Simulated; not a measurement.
**Stack of 2H-MoS2 under 2H-WS2, upper layer turned by 180° in a perpendicular field**

Aim: how the stack of 2H-MoS2 under 2H-WS2, upper layer turned by 180° screens a field along its normal, and what the field does to its bands. A positive field points along +c.

Method: plane-wave DFT, PBE-D3(BJ), built-in PAW.

Report form: the programs' logs are mostly left out.

### Step 1. Set-up

The cell holds 6 atoms: 4 S, 1 Mo and 1 W. Cell: a = 3.180 Å, b = 3.180 Å, c = 50.438 Å, α = 90.0°, β = 90.0°, γ = 120.0°. Regions: layer 1: 2H-MoS2, 3 atoms (2 S and 1 Mo); layer 2: 2H-WS2, 3 atoms (2 S and 1 W). Vacuum lies along c.

### Step 2. Relaxing the slab

The starting cell is a guess, so the in-plane lattice and the atoms are relaxed first, with the slab cut off from its images along the normal.

input.yaml reads:

```yaml
crystal:
  lattice:
    - [3.18, 0.0, 0.0]
    - [-1.59, 2.753960784, 0.0]
    - [0.0, 0.0, 50.4382179688]
  atoms:
    - { symbol: S, position: [0.3333333333, 0.6666666667, 0.4034638974] }
    - { symbol: Mo, position: [0.0, 0.0, 0.4358064133] }
    - { symbol: S, position: [0.3333333333, 0.6666666667, 0.4681489293] }
    - { symbol: S, position: [0.0, 0.0, 0.5276276365] }
    - { symbol: W, position: [0.3333333333, 0.6666666667, 0.5620818696] }
    - { symbol: S, position: [0.0, 0.0, 0.5965361026] }
  periodic: [true, true, false]
kpoints:
  mp_grid: { grid: [12, 12, 1] }
hamiltonian:
  xc: pbe
  dispersion: d3bj
scf:
  occupations: { method: fermi_dirac, width: 0.05 }
  convergence: { dr2_threshold: 1.0e-09 }
relax:
  f_tol: 0.004
  max_steps: 90
  cell: {}
output:
  write_potential: true
  write_density: true
  volumetric_format: npy
```

Command:

```bash
$ dft run input.yaml --threads 2 --pin off --max-ram 3072MiB --backend cpu --events-out ev --progress --plain --runs-dir out
```

Wall time 5.1 min (2 threads of Intel Xeon at 2.50GHz (Skylake/Cascade Lake), shared host); peak memory 0.76 GiB; 9 min of CPU time.

The steps of the relaxation:

```tsv
step	energy less that of the first step (eV)	largest force component (eV/Å)	volume (Å³)
1	0.0000	2.6843	441.72
2	-0.5694	0.6142	438.07
3	-0.6056	0.1320	433.20
4	-0.6072	0.0075	434.67
5	-0.6072	0.0082	434.60
6	-0.6072	0.0008	434.61
7*	-0.6069	0.0008	434.61
```

Relaxation steps marked * repeat the geometry before them on a plane-wave basis chosen anew for their cell, so energy and pressure can jump there.

Forces are held to the 6 operations that the run works with; a distortion that breaks them can't arise in this run.

```tsv
cell as run	before	after	change
a (Å)	3.180	3.154	-0.8 %
b (Å)	3.180	3.154	-0.8 %
```

The atoms that moved most (Å, along periodic axes as changes of fractional coordinates times the final cell, across vacuum about the mean position):

```tsv
atom	dx	dy	dz	length
S6	0.000	0.000	-0.309	0.309
S1	0.000	0.000	0.213	0.213
Mo2	0.000	0.000	0.148	0.148
W5	0.000	0.000	-0.148	0.148
S3	0.000	0.000	0.082	0.082
S4	0.000	0.000	0.014	0.014
```

The relaxed structure:

```xyz
6
Lattice="3.1543 0.0000 0.0000 -1.5772 2.7317 0.0000 0.0000 0.0000 50.4382" Properties=species:S:1:pos:R:3
S     0.0000    1.8211   20.5628
Mo    0.0000    0.0000   22.1295
S     0.0000    1.8211   23.6945
S     0.0000    0.0000   26.6265
W     0.0000    1.8211   28.2022
S     0.0000    0.0000   29.7796
```

The lattice constant a goes from 3.180 to 3.154 Å.

### Step 3. Single point, field 0, start network

A sawtooth potential applies the field, turning back in the middle of the vacuum. With the dipole correction the typed value is the field outside the slab. The induced dipole is small, so the SCF threshold is tight.

The cell differs from the one that the last finished run ended in (c 50.438 → 27.217 Å).

input.yaml reads:

```yaml
crystal:
  lattice:
    - [3.1543226218, 0.0, 0.0]
    - [-1.5771613109, 2.7317235222, 0.0]
    - [0.0, 0.0, 27.2167536061]
  atoms:
    - { symbol: S, position: [0.3333333333, 0.6666666667, 0.3306786743] }
    - { symbol: Mo, position: [0.0, 0.0, 0.3882417903] }
    - { symbol: S, position: [0.3333333333, 0.6666666667, 0.445741708] }
    - { symbol: S, position: [0.0, 0.0, 0.5534687956] }
    - { symbol: W, position: [0.3333333333, 0.6666666667, 0.6113642455] }
    - { symbol: S, position: [0.0, 0.0, 0.6693213257] }
kpoints:
  mp_grid: { grid: [18, 18, 1] }
  band_path:
    path: [[0, 0, 0], [0.5, 0, 0], [0.33333333, 0.33333333, 0], [0, 0, 0]]
    npoints: 16
hamiltonian:
  xc: pbe
  dispersion: d3bj
scf:
  occupations: { method: fermi_dirac, width: 0.02585 }
  convergence: { dr2_threshold: 1.0e-10 }
efield:
  axis: 3
  dipole_correction: true
  ramp_position: 0.97
  ramp_width: 0.06
  amplitude: 0
output:
  dos: { projected: true, e_range: [-6, 5] }
  write_potential: true
  write_density: true
  volumetric_format: npy
  elf: true
```

Run time: 59 s. Hardware: 2 threads; peak memory 0.66 GiB.

Numbers from this step:

- gap on the k-mesh: 1.209 eV
- dipole along the normal: 0.001954 e·Å
- gap along the path: 1.209 eV
- smallest direct gap along the path: 1.570 eV
- step between the vacuum levels: -0.04103 eV
- ionisation energy, upper face: 5.321 eV
- electron affinity, upper face: 4.112 eV
- ionisation energy, lower face: 5.362 eV
- gap, the smaller of path and mesh: 1.209 eV

Running mean over a fixed 2.7 Å (it still follows the layers) of the planar mean; the ramp of the sawtooth is left out. Electron's electrostatic potential energy less the Fermi level against z:

z (Å), electron's electrostatic potential energy less the Fermi level (eV) and a bar from the least value:
```
      3.5        4.8 ##############################
      4.0        4.8 ##############################
      4.5        4.8 ##############################
      5.0        4.8 ##############################
      5.5        4.8 ##############################
      6.0        4.7 ##############################
      6.5        4.6 ##############################
      7.0        4.0 #############################
      7.5        2.0 #########################
      8.0       -0.5 #####################
      8.5       -2.9 ################
      9.0       -6.2 ##########
      9.5      -10.3 ###
     10.0      -12.0 
     10.5      -12.0 
     11.0      -12.1 
     11.5      -11.1 ##
     12.0       -7.4 ########
     12.5       -3.7 ###############
     13.0       -1.9 ##################
     13.5       -1.1 ###################
     14.0       -1.4 ###################
     14.5       -2.9 ################
     15.0       -5.8 ###########
     15.5       -9.7 ####
     16.0      -11.9 
     16.5      -11.9 
     17.0      -11.9 
     17.5      -11.3 #
     18.0       -8.0 #######
     18.5       -4.2 ##############
     19.0       -1.6 ###################
     19.5        0.9 #######################
     20.0        3.2 ###########################
     20.5        4.4 #############################
     21.0        4.7 ##############################
     21.5        4.7 ##############################
     22.0        4.7 ##############################
     22.5        4.7 ##############################
     23.0        4.7 ##############################
     23.5        4.7 ##############################
     24.0        4.7 ##############################
```

The density of states has structure finer than the step of the table below, so its rows give means over 0.2 eV, whole bins alone (the curve runs from -6 to 1.61 eV). Peaks (eV: height): -4.95: 14.4, -4.32: 16.7, -4.10: 7.98, -3.22: 12.4, -1.95: 7.72, -1.84: 7.77, 1.39: 9.11.

Density of states against energy, zero at the Fermi level of the run, which the smearing sets inside the gap; means over each step:

```tsv
energy (eV)	density of states (states/eV a cell)
-5.8	2.03
-5.6	2.80
-5.4	5.94
-5.2	3.87
-5.0	7.59
-4.8	2.99
-4.6	5.03
-4.4	6.97
-4.2	6.37
-4.0	4.21
-3.8	3.06
-3.6	3.35
-3.4	3.87
-3.2	7.88
-3.0	7.78
-2.8	5.21
-2.6	4.74
-2.4	4.67
-2.2	2.40
-2.0	5.64
-1.8	5.99
-1.6	4.17
-1.4	3.03
-1.2	1.16
-1.0	0.540
-0.8	0.304
-0.6	0.154
-0.4	0
-0.2	0
0.0	0
0.2	0
0.4	0
0.6	0.305
0.8	2.51
1.0	4.27
1.2	5.10
1.4	7.20
```

Projected DOS per atom over height of the atomic layer and energy from the Fermi level. Layers: S Mo S S W S from below.

Ten even steps from '0' (0.00 states/eV) to '9' (2.82 states/eV), each cell a mean:
```
392151
291020
131000
000000
000000
000000
000000
000000
020020
151151
252131
312202
313313
444535
122222
121121
333222
343334
322112
333222
111334
111111
```
Columns: height of the atomic layer (Å) from 9 to 18.2 (not evenly spaced); rows upwards: energy from the Fermi level (eV) from -5.96 to 1.6.

Electronic bands along the path, in eV, zero at the Fermi level of the run, which the smearing sets inside the gap:

```tsv
point	band 23	band 24	band 25	band 26	band 27	band 28	band 29	band 30
Γ	-2.52	-2.50	-1.36	-0.59	1.67	1.67	1.89	1.89
halfway	-2.77	-2.37	-1.93	-1.84	0.97	1.24	1.46	1.63
M	-2.20	-2.05	-1.94	-1.80	1.19	1.69	2.02	2.44
halfway	-3.26	-2.99	-1.50	-1.36	1.07	1.68	1.94	2.23
K	-3.33	-3.32	-1.18	-0.95	0.62	0.98	1.70	2.43
halfway	-2.36	-2.19	-1.96	-1.84	0.66	1.13	1.39	1.61
Γ	-2.52	-2.50	-1.36	-0.59	1.67	1.67	1.89	1.89
```

ELF in the ca plane at fractional y = 0.667, with atoms of S and W within 0.2 Å of it. It is the smooth field of the valence electrons, not physical close to the nuclei.

Ten even steps from '0' (0.00) to '9' (0.94), each cell a mean:
```
00000000000000000012331233123321015787753235
00000000000000000012221243112210015787753335
00000000000000012467774222357774103677632223
00000000000000147898887412688899400234336753
00000000000001368996147523662389710012265365
00000000000001368996137523662289710012265265
00000000000000247998787422687799500234336763
00000000000000013578875222368875102566532323
```
Columns run along c (16.0 Å, from fractional 0.07 to 0.65 of the cell), rows up along a (3.2 Å). Atoms in or near the plane, at fractional coordinates: S at (0.33, 0.33), S at (0.45, 0.33), W at (0.61, 0.33).

Valence density in the ca plane at fractional y = 0.667, with atoms of S and W within 0.2 Å of it. It is the smooth field of the valence electrons, not physical close to the nuclei.

Ten steps, logarithmic in the rise over the least value, from '0' (0.0 e/Å³) to '9' (4.9 e/Å³), each cell a mean:
```
00000000000000000123334566443321112455544444
00000000000000000112334566433321113455544444
00000000000000000234554455455542112344445554
00000000000000001356665444566664211234468986
00000000000000002466566544566565311123589997
00000000000000002466566544565565311123589998
00000000000000001356666444566664211234478986
00000000000000001234555454455543212344455655
```
Columns run along c (16.0 Å, from fractional 0.07 to 0.65 of the cell), rows up along a (3.2 Å). Atoms in or near the plane, at fractional coordinates: S at (0.33, 0.33), S at (0.45, 0.33), W at (0.61, 0.33).

Electrostatic potential energy in the ca plane at fractional y = 0.667, with atoms of S and W within 0.2 Å of it. With pseudopotentials it is smooth inside the atoms' cores, unlike the true potential.

Values in eV, 5 rows by 16 columns, each cell a mean:
```
  8   8   8   8   7   7   6   4  -9  -9   3   6   4  -5   0   1
  8   8   8   8   7   7   5  -3  -4  -5  -3   4   5  -1  -6  -8
  8   8   8   8   8   7  -4 -31  -5  -4 -30  -6   6   3 -29 -34
  8   8   8   8   8   7  -7 -33  -7  -6 -33  -9   6   3 -33 -37
  8   8   8   8   8   7   3 -12  -3  -3 -12   2   6   1 -15 -18
```
Columns run along c (16.0 Å, from fractional 0.07 to 0.65 of the cell; values clipped at the 3rd and 97th percentile), rows up along a (3.2 Å). Atoms in or near the plane, at fractional coordinates: S at (0.33, 0.33), S at (0.45, 0.33), W at (0.61, 0.33).

The gap is 1.21 eV, with the valence edge 5.32 eV and the conduction edge 4.11 eV under the upper vacuum level. Spin-orbit coupling, left out in this run, matters for the bands of elements this heavy.

### Step 4. Single point, field 0.1 V/Å

Edit input.yaml of step 3 so:

```diff
@@ -26,7 +26,6 @@
   dipole_correction: true
-  ramp_position: 0.97
-  ramp_width: 0.06
-  amplitude: 0
+  ramp_position: 0.9541
+  ramp_width: 0.0919
+  amplitude: 0.1
 output:
-  dos: { projected: true, e_range: [-6, 5] }
   write_potential: true
@@ -34,2 +33 @@
   volumetric_format: npy
-  elf: true
```

The job ended after 66 s (2 threads; peak memory 0.65 GiB; 1.8 min of CPU time).

The dipole is 0.0510 e·Å, 0.0490 e·Å from its value without field, and the gap 1.154 eV.

### Step 5. Atoms held, field -0.1 V/Å

Edit input.yaml of step 4 so:

```diff
@@ -28,3 +28,3 @@
   ramp_width: 0.0919
-  amplitude: 0.1
+  amplitude: -0.1
 output:
```

Elapsed: 65 s, on 2 threads; peak memory 0.64 GiB.

The dipole is -0.0471 e·Å, -0.0490 e·Å from its value without field, and the gap 1.259 eV.

### Step 6. Response, atoms held

This step: plane-wave DFT, PBE-D3(BJ), built-in PAW; response to a field along the normal, atoms held.

The dipoles give the slope, and the difference of two potentials shows where the field is screened.

Numbers from this step:

| Property | Result |
| --- | --- |
| equivalent conductor thickness p/(ε₀AE) | 10.30 Å |
| distance between the outer atoms | 9.217 Å |

Table of dipole of the cell by applied field:

```tsv
applied field (V/Å)	dipole of the cell (e·Å)
-0.1000	-0.0471
0.0000	0.00195
0.1000	0.0510
```

Local field over the applied field, running mean. From the potentials at -0.1 and 0.1 V/Å; running mean over 2.8 Å. Table of local field over applied field by z:

```tsv
z (Å)	local field over applied field
4.5	0.999
5.0	0.996
5.5	0.988
6.0	0.965
6.5	0.910
7.0	0.802
7.5	0.655
8.0	0.494
8.5	0.331
9.0	0.194
9.5	0.100
10.0	0.0557
10.5	0.0380
11.0	0.0462
11.5	0.0742
12.0	0.128
12.5	0.197
13.0	0.249
13.5	0.269
14.0	0.261
14.5	0.220
15.0	0.155
15.5	0.0944
16.0	0.0586
16.5	0.0421
17.0	0.0494
17.5	0.0800
18.0	0.150
18.5	0.269
19.0	0.422
19.5	0.587
20.0	0.742
20.5	0.870
21.0	0.947
21.5	0.980
22.0	0.993
22.5	0.998
23.0	0.999
```

The induced electron density oscillates, so the rows of the table below give means over windows of 3.12 Å about each position, cut where the curve ends. Its maxima inside the range that stand out by 2 % of the span (Å: e/Å³ per V/Å): 8.1: 0.00364, 11.2: 3.5e-4, 14.2: 0.00216, 17.3: 5.7e-4. Its minima: 9.9: -4.8e-4, 12.9: -0.00218, 16.0: -4.2e-4, 19.1: -0.00364.

Electrons, planar mean, per unit field. Induced electron density against z; means over each step:

z (Å), induced electron density (e/Å³ per V/Å) and a bar from the least value:
```
     5.67    0.00025 #################
     8.79    0.00142 ##############################
    11.91   -0.00067 ######
    15.03    0.00066 #####################
    18.15   -0.00124 
    21.27   -0.00042 #########
```

The smaller of the gaps on the path and on the k-mesh, counted as 0 under 0.03 eV. Table of gap by applied field:

```tsv
applied field (V/Å)	gap (eV)
-0.1000	1.26
0.0000	1.21
0.1000	1.15
```

By hand: between -0.1 and 0.1 V/Å the dipole changes by 0.09806 e·Å, a slope of 0.4903 e·Å²/V. A perfect conductor of thickness t has p = ε₀AEt, so t = 180.95 × 0.4903 / 8.617 = 10.30 Å (e/ε₀ = 180.95 V·Å, A in Å²).

The induced dipole is that of a conductor 10.30 Å thick.

### Step 7. Outcome

```yaml
gap_without_field: 1.21 eV
ionisation_energy_upper_face: 5.32 eV
electron_affinity_upper_face: 4.11 eV
step_between_the_vacuum_levels: -0.0410 eV
equivalent_conductor_thickness_atoms_held: 10.3 Å
```

In words: The induced dipole equals that of a perfect conductor 10.30 Å thick, while the outer atoms lie 9.22 Å apart; an out-of-plane ε follows only once a thickness t is chosen, by 1 − 1/ε = 10.30 Å / t. The two faces differ: the vacuum level above lies 0.04 eV lower than the one below. The gap goes from 1.21 eV to 1.26 eV at -0.1 V/Å. With the field reversed the gap is 1.15 eV at 0.1 V/Å. Semilocal functionals give gaps that are too small, and excitons are not included. Spin-orbit coupling is left out, which matters for the bands of elements this heavy.

[Logs are printed without paths, hosts, clocks, repeated set-up lines and the standing remarks that a program may print on its own settings, such as how far it seeks lower states.]

[Hosts, paths, dates, database ids (printed as entryN), source tags and the programs' standing remarks are cut or masked in the printed files.]

[Maps of the electrostatic potential energy from the program leave out the sawtooth potential of an applied field or a dipole correction, so their vacuum need not be flat; planar profiles and work functions include it.]

[The density of states shown here was stored with 400 of the rows of the run's finer table, so its peaks can read low, often by over a quarter, or be missed, and its means over a window can be off by a tenth or more.]
